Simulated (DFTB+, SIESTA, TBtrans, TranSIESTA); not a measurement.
# 2,7-naphthalenedithiolate between two C chains: electron transport, part 2 of 4

Aim: how much does the transmission of 2,7-naphthalenedithiolate between two C chains hang on the level of theory, and what does each level cost? The current runs along the third cell vector; the first and last atoms are layers of the leads.

SIESTA 5.4.2, TranSIESTA 5.4.2, TBtrans 5.4.2, DFTB+ 25.1 with libNEGF and DFTB+ 25.1; PBE, numerical atomic orbitals (DZP), PseudoDojo norm-conserving files converted to PSML; other levels are named step by step (the session's first sound run).

So far. Step 2 (Bulk run of the lead): SIESTA lists orbital radii in bohr. The longest on the lead's atoms, 5.44 bohr, is 2.88 Å, so two such orbitals overlap up to 5.75 Å; the nearest atoms of layers two apart are 8.96 Å apart. The projectors of the pseudopotentials let the Hamiltonian reach a little farther than the overlap. Step 3 (The junction at zero bias, case PBE, DZP): The open region is not held to a fixed charge; it ends 0.0042 electron under neutrality, which is small.

## Step 4: Transmission at zero bias, case PBE, DZP

This step: PBE, numerical atomic orbitals (DZP), PseudoDojo norm-conserving files converted to PSML; open system by non-equilibrium Green functions (TBtrans 5.4.2).

T(E) comes from the Green function of the saved Hamiltonian with both leads attached, energy by energy.

Contents of TBT.fdf:

```
TS.Voltage 0 eV
%block TBT.k
  1 0 0 0.0
  0 1 0 0.0
  0 0 1 0.0
%endblock TBT.k
%block TBT.Contour.line
  from -2.0125 eV to 2.0125 eV
  delta 0.025 eV
  method mid-rule
%endblock TBT.Contour.line
TBT.T.Bulk true
TBT.DOS.Gf true
TBT.T.Eig 3
TBT.Elecs.Eta 0.0001 eV
TBT.DOS.A true
TBT.Current.Orb true
%include DEV.fdf
```

Command:

```sh
$ OMP_NUM_THREADS=1 tbtrans TBT.fdf > dzp.tbt0.out
```

The program printed:

```text
[set-up: chosen lines alone; mixer, timer, moment and ruler lines and repeats of a warning are left out throughout]
                           *  WELCOME TO TBtrans  *
reinit: Reading from file TBT.fdf
reinit: System Label: DEV
tbt: Number of transport k-points = 1
tbt: Electronic temperature (reference)             =  300.0000 K
tbt: No applied bias
tbt:           >> Electrodes <<
tbt: >> Left
tbt:   Chemical shift                               =    0.000000 eV
tbt:   Electronic temperature                       =  300.000000 K
tbt:   Electrode self-energy imaginary Eta          =  0.1000E-03 eV
tbt: >> Right
tbt:   Chemical shift                               =    0.000000 eV
tbt:   Electronic temperature                       =  300.000000 K
tbt:   Electrode self-energy imaginary Eta          =  0.1000E-03 eV
ts:              >> TBtrans contour <<
 Left principal cell is perfect!
 Right principal cell is perfect!
Region (22): [A]-device
  [ 7 -- 28 ]
  [ 1 -- 6 ]
  [ 29 -- 34 ]
Region (3): [TRI] device region
tbt: [memory] sum of electrode and sparse: 2.941 MB
tbt: Estimated file size of DEV.TBT.nc: 24.547 MB
[...]
Currents (ensure entire Fermi function window):
Left -> Right, V [V] / I [A]:  0.00000     V /  0.00000     A
Left -> Right, V [V] / P [W]:  0.00000     V /  0.00000     W
```

Elapsed: 5.8 s, on 1 MPI rank of AMD EPYC 9R45, shared host; peak memory 0.2 GiB.

This step gave:

```yaml
transmission_at_the_fermi_level: 0.001459
open_channels_of_the_lead: 2.000
conductance: 0.001482 G₀
thermopower: 17.62 μV/K
```

One spin. The transmission by energy, zero at the Fermi level:

energy (eV), transmission and a bar:
```
   -2.000       0.71 #####################
   -1.900       0.70 ####################
   -1.800       0.72 #####################
   -1.700       0.79 #######################
   -1.600       0.93 ###########################
   -1.500       1.02 ##############################
   -1.400       0.78 #######################
   -1.300       0.38 ###########
   -1.200       0.17 #####
   -1.100       0.08 ##
   -1.000       0.05 #
   -0.900       0.03 #
   -0.800       0.02 #
   -0.700       0.02 
   -0.600       0.01 
   -0.500       0.01 
   -0.400       0.01 
   -0.300       0.00 
   -0.200       0.00 
   -0.100       0.00 
    0.000       0.00 
    0.100       0.00 
    0.200       0.00 
    0.300       0.00 
    0.400       0.00 
    0.500       0.00 
    0.600       0.00 
    0.700       0.00 
    0.800       0.00 
    0.900       0.01 
    1.000       0.01 
    1.100       0.01 
    1.200       0.03 #
    1.300       0.05 ##
    1.400       0.14 ####
    1.500       0.40 ############
    1.600       0.93 ###########################
    1.650       0.99 #############################
    1.700       0.89 ##########################
    1.800       0.66 ###################
    1.900       0.59 #################
    2.000       0.62 ##################
```

Mulliken DOS an atom, one spin over height of the atomic layer and energy from the Fermi level.

Ten even steps from '0' (0.001 states/eV) to '9' (0.348 states/eV), each cell a mean:
```
2430211120342
1430321230341
2440441440442
2430110110342
2420000000242
2520000000252
1520000000251
1530000000351
1530000000351
1630000000361
1640000000461
1650000000561
2660000000662
2670000000762
2680000000862
3690000000963
3590100010953
3590210120953
2580431340852
3470431340743
3480211120843
3380201020833
```
Columns: height of the atomic layer (Å) from 8.32 to 20.2 (not evenly spaced); rows upwards: energy from the Fermi level (eV) from -2 to 2.

One spin. The open channels of the lead stays at 2.00 for energy from -2 to 2 eV.

One spin; device region. Density of states, device against energy, zero at the Fermi level; read off at these points:

| energy (eV) | density of states, device (states/eV) |
| --- | --- |
| -2.00 | 1.73 |
| -1.90 | 1.76 |
| -1.80 | 1.86 |
| -1.70 | 2.05 |
| -1.60 | 2.44 |
| -1.50 | 3.01 |
| -1.42 | 3.19 |
| -1.40 | 3.14 |
| -1.30 | 2.60 |
| -1.20 | 2.14 |
| -1.10 | 1.88 |
| -1.00 | 1.74 |
| -0.90 | 1.64 |
| -0.80 | 1.55 |
| -0.70 | 1.48 |
| -0.60 | 1.40 |
| -0.50 | 1.32 |
| -0.40 | 1.25 |
| -0.30 | 1.18 |
| -0.20 | 1.11 |
| -0.10 | 1.05 |
| 0.00 | 0.996 |
| 0.10 | 0.950 |
| 0.20 | 0.911 |
| 0.30 | 0.878 |
| 0.40 | 0.851 |
| 0.50 | 0.831 |
| 0.60 | 0.817 |
| 0.70 | 0.810 |
| 0.80 | 0.811 |
| 0.90 | 0.822 |
| 1.00 | 0.846 |
| 1.10 | 0.891 |
| 1.20 | 0.975 |
| 1.30 | 1.14 |
| 1.40 | 1.49 |
| 1.50 | 2.32 |
| 1.60 | 3.27 |
| 1.70 | 2.40 |
| 1.80 | 1.65 |
| 1.90 | 1.42 |
| 2.00 | 1.41 |

Table of eigenchannel transmission by energy, zero at the Fermi level:

| energy (eV) | channel 1 | channel 2 |
| --- | --- | --- |
| -2.000 | 0.678 | 0.0283 |
| -1.800 | 0.693 | 0.0269 |
| -1.600 | 0.900 | 0.0251 |
| -1.400 | 0.760 | 0.0220 |
| -1.200 | 0.153 | 0.0160 |
| -1.000 | 0.0422 | 0.00691 |
| -0.800 | 0.0203 | 0.00153 |
| -0.600 | 0.0107 | 1.7e-4 |
| -0.400 | 0.00538 | 2.7e-6 |
| -0.200 | 0.00254 | 1.1e-4 |
| 0.000 | 0.00116 | 3.0e-4 |
| 0.200 | 5.6e-4 | 5.4e-4 |
| 0.400 | 9.8e-4 | 2.6e-4 |
| 0.600 | 0.00177 | 1.5e-4 |
| 0.800 | 0.00349 | 9.4e-5 |
| 1.000 | 0.00818 | 7.4e-5 |
| 1.200 | 0.0258 | 6.9e-5 |
| 1.400 | 0.135 | 7.4e-5 |
| 1.600 | 0.928 | 8.5e-5 |
| 1.800 | 0.665 | 1.0e-4 |
| 2.000 | 0.620 | 1.2e-4 |

The conductance is 0.00148 G0. The largest eigenchannels at the Fermi level pass 0.0012 and 3.0e-4. The thermopower is positive, since T(E) falls through the Fermi level. By hand: With G0 = 2e²/h = 77.48 µS, G = 0.00148 × 77.48 µS = 0.115 µS, a resistance of 8.71 MΩ. Mott's formula S = −(π²k²T/3e) d ln T/dE has the factor 7.33 µV/K × eV at 300 K; T(−0.05 eV) = 0.001659 and T(+0.05 eV) = 0.001309 give a slope of -2.37 per eV and S ≈ 17.3 µV/K, against 17.6 from the full integral.

## Step 5: The junction at zero bias, case basis SZ

This step: PBE, numerical atomic orbitals (SZ), PseudoDojo norm-conserving files converted to PSML; open system by non-equilibrium Green functions (TranSIESTA 5.4.2).

Changed here: basis SZ. A smaller basis is cheaper as a rule and a larger one more complete; the conductance shows what that is worth. The electrode was run again at this level first.

Contents of DEV.fdf:

```
SystemLabel DEV
NumberOfAtoms 34
NumberOfSpecies 3
%block ChemicalSpeciesLabel
  1 6 C
  2 16 S
  3 1 H
%endblock ChemicalSpeciesLabel
LatticeConstant 1.0 Ang
%block LatticeVectors
  17.048313 0.000000 0.000000
  0.000000 9.000000 0.000000
  0.000000 0.000000 28.503790
%endblock LatticeVectors
AtomicCoordinatesFormat Ang
%block AtomicCoordinatesAndAtomicSpecies
  8.524157 4.500000 0.640000 1
  8.524157 4.500000 1.920000 1
  8.524157 4.500000 3.200000 1
  8.524157 4.500000 4.480000 1
  8.524157 4.500000 5.760000 1
  8.524157 4.500000 7.040000 1
  8.524157 4.500000 8.320000 1
  8.524157 4.500000 9.600000 1
  9.742245 3.433022 10.263566 2
  12.569060 3.430152 10.884380 3
  10.617995 3.441722 11.812575 1
  12.012443 3.435554 11.818777 1
  13.798313 3.431807 13.007073 3
  8.834436 3.427901 13.020757 3
  9.922278 3.437619 13.025540 1
  12.710573 3.436008 13.028831 1
  12.023502 3.438535 14.251895 1
  10.610014 3.438797 14.251895 1
  12.710574 3.436012 15.474958 1
  9.922279 3.437622 15.478250 1
  8.834437 3.427903 15.483034 3
  13.798313 3.431810 15.496715 3
  12.012444 3.435560 16.685012 1
  10.617996 3.441727 16.691214 1
  12.569062 3.430159 17.619409 3
  9.742248 3.433026 18.240225 2
  8.524157 4.500000 18.903790 1
  8.524157 4.500000 20.183790 1
  8.524157 4.500000 21.463790 1
  8.524157 4.500000 22.743790 1
  8.524157 4.500000 24.023790 1
  8.524157 4.500000 25.303790 1
  8.524157 4.500000 26.583790 1
  8.524157 4.500000 27.863790 1
%endblock AtomicCoordinatesAndAtomicSpecies
XC.Functional GGA
XC.Authors PBE
PAO.BasisSize SZ
PAO.EnergyShift 0.01 Ry
PAO.SplitNorm 0.15
Mesh.Cutoff 250 Ry
ElectronicTemperature 300 K
Spin non-polarized
MaxSCFIterations 200
SCF.MustConverge true
SCF.DM.Tolerance 0.002
SCF.H.Tolerance 0.03 eV
TS.SCF.DM.Tolerance 0.0001
TS.SCF.H.Tolerance 2.205e-04 Ry
SCF.Mixer.Method Pulay
SCF.Mixer.Weight 0.1
SCF.Mixer.History 10
WriteMullikenPop 1
%block kgrid.MonkhorstPack
  1 0 0 0.0
  0 1 0 0.0
  0 0 6 0.0
%endblock kgrid.MonkhorstPack
%block TS.Elecs
  Left
  Right
%endblock TS.Elecs
%block TS.Elec.Left
  HS ELEC.TSHS
  chemical-potential Left
  semi-inf-direction -A3
  electrode-position 1
  bulk true
  Eta 0.0001 eV
  Out-of-core true
  tbt.Out-of-core false
%endblock TS.Elec.Left
%block TS.Elec.Right
  HS ELEC.TSHS
  chemical-potential Right
  semi-inf-direction +A3
  electrode-position end -1
  bulk true
  Eta 0.0001 eV
  Out-of-core true
  tbt.Out-of-core false
%endblock TS.Elec.Right
%block TS.ChemPots
  Left
  Right
%endblock TS.ChemPots
%block TS.ChemPot.Left
  mu V/2
  contour.eq
    begin
      C-Left
      T-Left
    end
%endblock TS.ChemPot.Left
%block TS.Contour.C-Left
  part circle
  from -40.0 eV + V/2 to -10 kT + V/2
  points 25
  method g-legendre
%endblock TS.Contour.C-Left
%block TS.Contour.T-Left
  part tail
  from prev to inf
  points 10
  method g-fermi
%endblock TS.Contour.T-Left
%block TS.ChemPot.Right
  mu -V/2
  contour.eq
    begin
      C-Right
      T-Right
    end
%endblock TS.ChemPot.Right
%block TS.Contour.C-Right
  part circle
  from -40.0 eV - V/2 to -10 kT - V/2
  points 25
  method g-legendre
%endblock TS.Contour.C-Right
%block TS.Contour.T-Right
  part tail
  from prev to inf
  points 10
  method g-fermi
%endblock TS.Contour.T-Right
TS.Elecs.Neglect.Principal true
TS.Contours.Eq.Pole 2.5 eV
%block TS.Contours.nEq
  neq
%endblock TS.Contours.nEq
%block TS.Contour.nEq.neq
  part line
  from -|V|/2 - 5 kT to |V|/2 + 5 kT
  delta 0.02 eV
  method mid-rule
%endblock TS.Contour.nEq.neq
Diag.ParallelOverK true
SaveElectrostaticPotential true
DM.UseSaveDM true
SolutionMethod transiesta
TS.Voltage 0 eV
TS.SCF.dQ.Converge false
TS.Contours.nEq.Eta 0.005 eV
```

Command:

```sh
$ OMP_NUM_THREADS=1 siesta DEV.fdf > szp.scf0.out
```

The program printed:

```text
[...]
initatomlists: Number of atoms, orbitals, and projectors:     34   118   274
siesta: k-grid: Number of k-points = 4
ts: Voltage                                         =    0.0000 Volts
Attempting to read DM, EDM from TSDE file... Failed...
Attempting to read DM from file... Failed...
InitMesh: MESH = 180 x 90 x 288 = 4665600
[...]
iscf     Eharris(eV)        E_KS(eV)     FreeEng(eV)     dDmax    Ef(eV) dHmax(eV)
[...]
ts-scf:    8    -5988.067066    -5988.050020    -5988.050020  0.000725 -7.529800  0.011261
[...]
ts-q:    72.469    22.843     1.281    22.843     1.281  0.158E-01
ts-scf:   11    -5988.043530    -5988.042019    -5988.042019  0.000033 -7.529800  0.000717
[...]
SCF Convergence by DM+H criterion
max |DM_out - DM_in|         :     0.0000331954
max |H_out - H_in|      (eV) :     0.0007168128
     Q(TS) - Q(dev)          :     0.0158476279
SCF cycle converged after 11 iterations
Total charge                  [Q]  :    122.01585
Excess charge                [dQ]  :  1.58476E-02
siesta:         Total =   -4871.663832
siesta:         Fermi =      -7.529800
dhscf: Vacuum level (max, mean) =    0.255827   -0.448874 eV
Job completed
```

Elapsed: 37 s, on 1 MPI rank; peak memory 0.68 GiB.

Numbers from this step:

- orbitals: 118
- excess charge of the open region: 0.0158 e

The open region is not held to a fixed charge; it ends 0.016 electron over neutrality, which is small. The largest force on an atom between the electrode layers and over 3 Å from them is 5.0 eV/Å, so this geometry lies far from its minimum at this level.

## Step 6: T(E) at 0 V, case basis SZ

This step: PBE, numerical atomic orbitals (SZ), PseudoDojo norm-conserving files converted to PSML; open system by non-equilibrium Green functions (TBtrans 5.4.2).

TBT.fdf is that of step 4.

Command:

```sh
$ OMP_NUM_THREADS=1 tbtrans TBT.fdf > szp.tbt0.out
```

The program printed:

```text
[set-up: chosen lines alone; mixer, timer, moment and ruler lines and repeats of a warning are left out throughout]
                           *  WELCOME TO TBtrans  *
reinit: Reading from file TBT.fdf
reinit: System Label: DEV
tbt: Number of transport k-points = 1
tbt: Electronic temperature (reference)             =  300.0000 K
tbt: No applied bias
tbt:           >> Electrodes <<
tbt: >> Left
tbt:   Chemical shift                               =    0.000000 eV
tbt:   Electronic temperature                       =  300.000000 K
[...]
tbt: >> Right
tbt:   Chemical shift                               =    0.000000 eV
tbt:   Electronic temperature                       =  300.000000 K
tbt:   Electrode self-energy imaginary Eta          =  0.1000E-03 eV
ts:              >> TBtrans contour <<
 Left principal cell is perfect!
 Right principal cell is perfect!
Region (22): [A]-device
  [ 7 -- 28 ]
  [ 1 -- 6 ]
  [ 29 -- 34 ]
Region (3): [TRI] device region
tbt: [memory] sum of electrode and sparse: 281.266 kB
tbt: Estimated file size of DEV.TBT.nc: 2.306 MB
[...]
Currents (ensure entire Fermi function window):
Left -> Right, V [V] / I [A]:  0.00000     V /  0.00000     A
Left -> Right, V [V] / P [W]:  0.00000     V /  0.00000     W
```

Elapsed: 0.92 s, on 1 MPI rank; peak memory 0.2 GiB.

One spin. Transmission against energy, zero at the Fermi level:

energy (eV), log10 transmission and a bar from the least value:
```
   -2.000       -0.1 #############################
   -1.825        0.0 ##############################
   -1.800        0.0 ##############################
   -1.600       -0.4 ##########################
   -1.400       -1.0 ####################
   -1.200       -1.5 ###############
   -1.000       -1.8 ############
   -0.800       -2.0 ##########
   -0.600       -2.1 #########
   -0.400       -2.3 #######
   -0.200       -2.6 ####
    0.000       -2.8 ##
    0.200       -3.0 
    0.400       -2.9 #
    0.600       -2.7 ###
    0.800       -2.4 #######
    1.000       -1.9 ###########
    1.200       -1.4 ################
    1.400       -0.5 #########################
    1.550        0.0 ##############################
    1.600       -0.1 #############################
    1.800       -0.4 ##########################
    2.000       -0.4 #########################
```

The conductance is 0.00146 G0, 1.5 % under that of the case PBE, DZP. The largest eigenchannels at the Fermi level pass 0.0012 and 2.4e-4. The thermopower is positive, since T(E) falls through the Fermi level.

## Step 7: The source contact

This step: DFTB with the mio-1-1 Slater-Koster set, self-consistent charges, non-equilibrium Green functions with a Poisson solver (DFTB+ 25.1 with libNEGF).

Changed here: DFTB, mio. A cheaper Hamiltonian on the same geometry shows what the approximation costs. DFTB+ wants the junction with two more principal layers on either side as contacts, as in geo.gen. Each contact's Hamiltonian, charges and Fermi level come from a bulk run of its two layers; for a wire the k-points stand on the first axis by the program's rule. The drain runs alike.

Contents of dftb_in.hsd:

```
Geometry = GenFormat {
  <<< "geo.gen"
}
Transport {
  Device {
    AtomRange = 1 34
    FirstLayerAtoms = 1 7 29
  }
  Contact {
    Id = "source"
    AtomRange = 35 46
  }
  Contact {
    Id = "drain"
    AtomRange = 47 58
  }
  Task = ContactHamiltonian {
    ContactId = "source"
  }
}
Hamiltonian = DFTB {
  SCC = Yes
  SccTolerance = 1e-05
  MaxSccIterations = 250
  Mixer = Broyden {
    MixingParameter = 0.05
  }
  SlaterKosterFiles = Type2FileNames {
    Prefix = "skf/"
    Separator = "-"
    Suffix = ".skf"
  }
  MaxAngularMomentum {
    C = "p"
    S = "d"
    H = "s"
  }
  TruncateSKRange = {
    SKMaxDistance [Angstrom] = 5.76
    HardCutoff = Yes
  }
  Filling = Fermi {
    Temperature [K] = 300
  }
  KPointsAndWeights = SupercellFolding {
    24 0 0
    0 1 0
    0 0 1
    0.5 0.0 0.0
  }
}
ParserOptions {
  ParserVersion = 14
}
```

Contents of geo.gen:

```
58 C
  C S H
   1 1     8.524157     4.500000     0.640000
   2 1     8.524157     4.500000     1.920000
   3 1     8.524157     4.500000     3.200000
   4 1     8.524157     4.500000     4.480000
   5 1     8.524157     4.500000     5.760000
   6 1     8.524157     4.500000     7.040000
   7 1     8.524157     4.500000     8.320000
   8 1     8.524157     4.500000     9.600000
   9 2     9.742245     3.433022    10.263566
  10 3    12.569060     3.430152    10.884380
  11 1    10.617995     3.441722    11.812575
  12 1    12.012443     3.435554    11.818777
  13 3    13.798313     3.431807    13.007073
  14 3     8.834436     3.427901    13.020757
  15 1     9.922278     3.437619    13.025540
  16 1    12.710573     3.436008    13.028831
  17 1    12.023502     3.438535    14.251895
  18 1    10.610014     3.438797    14.251895
  19 1    12.710574     3.436012    15.474958
  20 1     9.922279     3.437622    15.478250
  21 3     8.834437     3.427903    15.483034
  22 3    13.798313     3.431810    15.496715
  23 1    12.012444     3.435560    16.685012
  24 1    10.617996     3.441727    16.691214
  25 3    12.569062     3.430159    17.619409
  26 2     9.742248     3.433026    18.240225
  27 1     8.524157     4.500000    18.903790
  28 1     8.524157     4.500000    20.183790
  29 1     8.524157     4.500000    21.463790
  30 1     8.524157     4.500000    22.743790
  31 1     8.524157     4.500000    24.023790
  32 1     8.524157     4.500000    25.303790
  33 1     8.524157     4.500000    26.583790
  34 1     8.524157     4.500000    27.863790
  35 1     8.524157     4.500000    -7.040000
  36 1     8.524157     4.500000    -5.760000
  37 1     8.524157     4.500000    -4.480000
  38 1     8.524157     4.500000    -3.200000
  39 1     8.524157     4.500000    -1.920000
  40 1     8.524157     4.500000    -0.640000
  41 1     8.524157     4.500000   -14.720000
  42 1     8.524157     4.500000   -13.440000
  43 1     8.524157     4.500000   -12.160000
  44 1     8.524157     4.500000   -10.880000
  45 1     8.524157     4.500000    -9.600000
  46 1     8.524157     4.500000    -8.320000
  47 1     8.524157     4.500000    29.143790
  48 1     8.524157     4.500000    30.423790
  49 1     8.524157     4.500000    31.703790
  50 1     8.524157     4.500000    32.983790
  51 1     8.524157     4.500000    34.263790
  52 1     8.524157     4.500000    35.543790
  53 1     8.524157     4.500000    36.823790
  54 1     8.524157     4.500000    38.103790
  55 1     8.524157     4.500000    39.383790
  56 1     8.524157     4.500000    40.663790
  57 1     8.524157     4.500000    41.943790
  58 1     8.524157     4.500000    43.223790
```

Command:

```sh
$ OMP_NUM_THREADS=1 dftb+ > mio11.source.out
```

The program printed:

```text
|  DFTB+ development version (commit: a23bfb2)
[...]
WARNING!
-> Artificially truncating the SK table, this is normally a bad idea!
[...]
WARNING!
-> Dipole printed for extended system : value printed is not well defined
[...]
Mode:                        Static calculation
Self consistent charges:     Yes
SCC-tolerance:                 0.100000E-04
Max. scc iterations:                    250
[...]
Electronic solver:           Relatively robust
Mixer:                       Broyden mixer
[...]
Included shells:             C:  s, p
                             S:  s, p, d
                             H:  s
[...]
***  Geometry step: 0
 iSCC Total electronic   Diff electronic      SCC error
[...]
1   -0.21738390E+02    0.00000000E+00    0.13322676E-13
Total Energy:                      -20.2736049057 H         -551.6729 eV
Extrapolated to 0K:                -20.2736692847 H         -551.6746 eV
Total Mermin free energy:          -20.2737336637 H         -551.6764 eV
[...]
shiftcont_source.bin written to file
```

Numbers from this step:

* Fermi energy: -4.966 eV

[end of part 2 of 4]

[Logs are printed without paths, hosts, clocks, repeated set-up lines and the standing remarks that a program may print on its own settings, such as how far it seeks lower states.]

[Hosts, paths, dates, database ids (printed as entryN), source tags and the programs' standing remarks are cut or masked in the printed files.]

[The hand estimate by Mott's formula is printed only where it lies within 25 % of the full integral.]
